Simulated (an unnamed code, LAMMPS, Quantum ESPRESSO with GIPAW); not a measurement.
# A simulated 23Na 3Q-MAS spectrum of Si2Al4B6Ca2Na4O23

The model is an aluminoborosilicate glass of 41 atoms, Si2Al4B6Ca2Na4O23, relaxed by DFT; shifts by GIPAW (PBE, against aqueous Na+), field gradients by PAW. The triple-quantum MAS spectrum is simulated at 9.4 T (105.9 MHz, spin 3/2), sheared, with both axes in ppm so that δ_F1 = δ_iso − (10/17) δ_QIS and the centre of gravity δ_F2 = δ_iso + δ_QIS.

```
ridge  atoms  δ_F1 (ppm)  δ_F2 (ppm)
    1      1       58.92      -71.60
    2      1       58.10      -57.58
    3      1       32.51      -27.72
    4      1       14.66      -37.55
```

**Question.** Find δ_iso and P_Q for each ridge.

δ_iso = (17 δ_F1 + 10 δ_F2) / 27 and δ_QIS = (17/27)(δ_F2 − δ_F1) = −25000 (P_Q/ν0)² ppm, with P_Q = |C_Q| (1 + η²/3)^½.

```
ridge  δ_iso (ppm)  P_Q (MHz)  surroundings in the model  mean bond (Å)  bridge angle (°)
    1         10.6       6.07                      Na[5]          2.434                 -
    2         15.3       5.72                      Na[5]          2.404                 -
    3         10.2       4.13                      Na[6]          2.527                 -
    4         -4.7       3.84                      Na[5]          2.574                 -
```

The last columns come from the model and can't be read from the spectrum alone. By surroundings the 23Na shifts are Na[6]: 10.2; Na[5]: -4.7 to 15.3 ppm. A cell this small, quenched at 50 K/ps, samples local units but gives no reliable shares of them. Strain and the lack of motion tend to raise the couplings of tetrahedral and modifier sites above measured ones. The response used a single k-point, (¼, ¼, ¼). In tests on three oxide cells of about 25 atoms that left errors of 1 to 3.5 ppm on Si and Al, under 1 ppm on B, Li and H and 5 to 12 ppm on O (r.m.s., against a shifted 2×2×2 mesh); other nuclei were not tested. Spans missed by up to 10 ppm on Si and Al and by tens of ppm on O, so none are given for anions. The reference line of 23Na has a scatter of 2.9 ppm.

Measured cost of this study's runs, whether or not they are used above (PBE, Na4Ca2Al4Si2B6O23, 41 atoms), on shared hosts:

| program | run | k-mesh | cutoff | hardware | wall time |
| --- | --- | --- | --- | --- | --- |
| unnamed code | SCF and fields at the nuclei | 2×2×2 | 420 eV | 4 threads of Arm Neoverse V2 | 23 s |

Each time is that of one step. Some steps read the files of earlier runs, which need not all be listed here.

[Logs are printed without paths, hosts, clocks, repeated set-up lines and the standing remarks that a program may print on its own settings, such as how far it seeks lower states.]

[Hosts, paths, dates, database ids (printed as entryN), source tags and the programs' standing remarks are cut or masked in the printed files.]

[Where a shifted k mesh is named, it is that of the shielding runs; field gradients and relaxations by the unnamed code can have run on the unshifted mesh.]

[This study's Quantum ESPRESSO runs used a patched development version (8.0dev).]
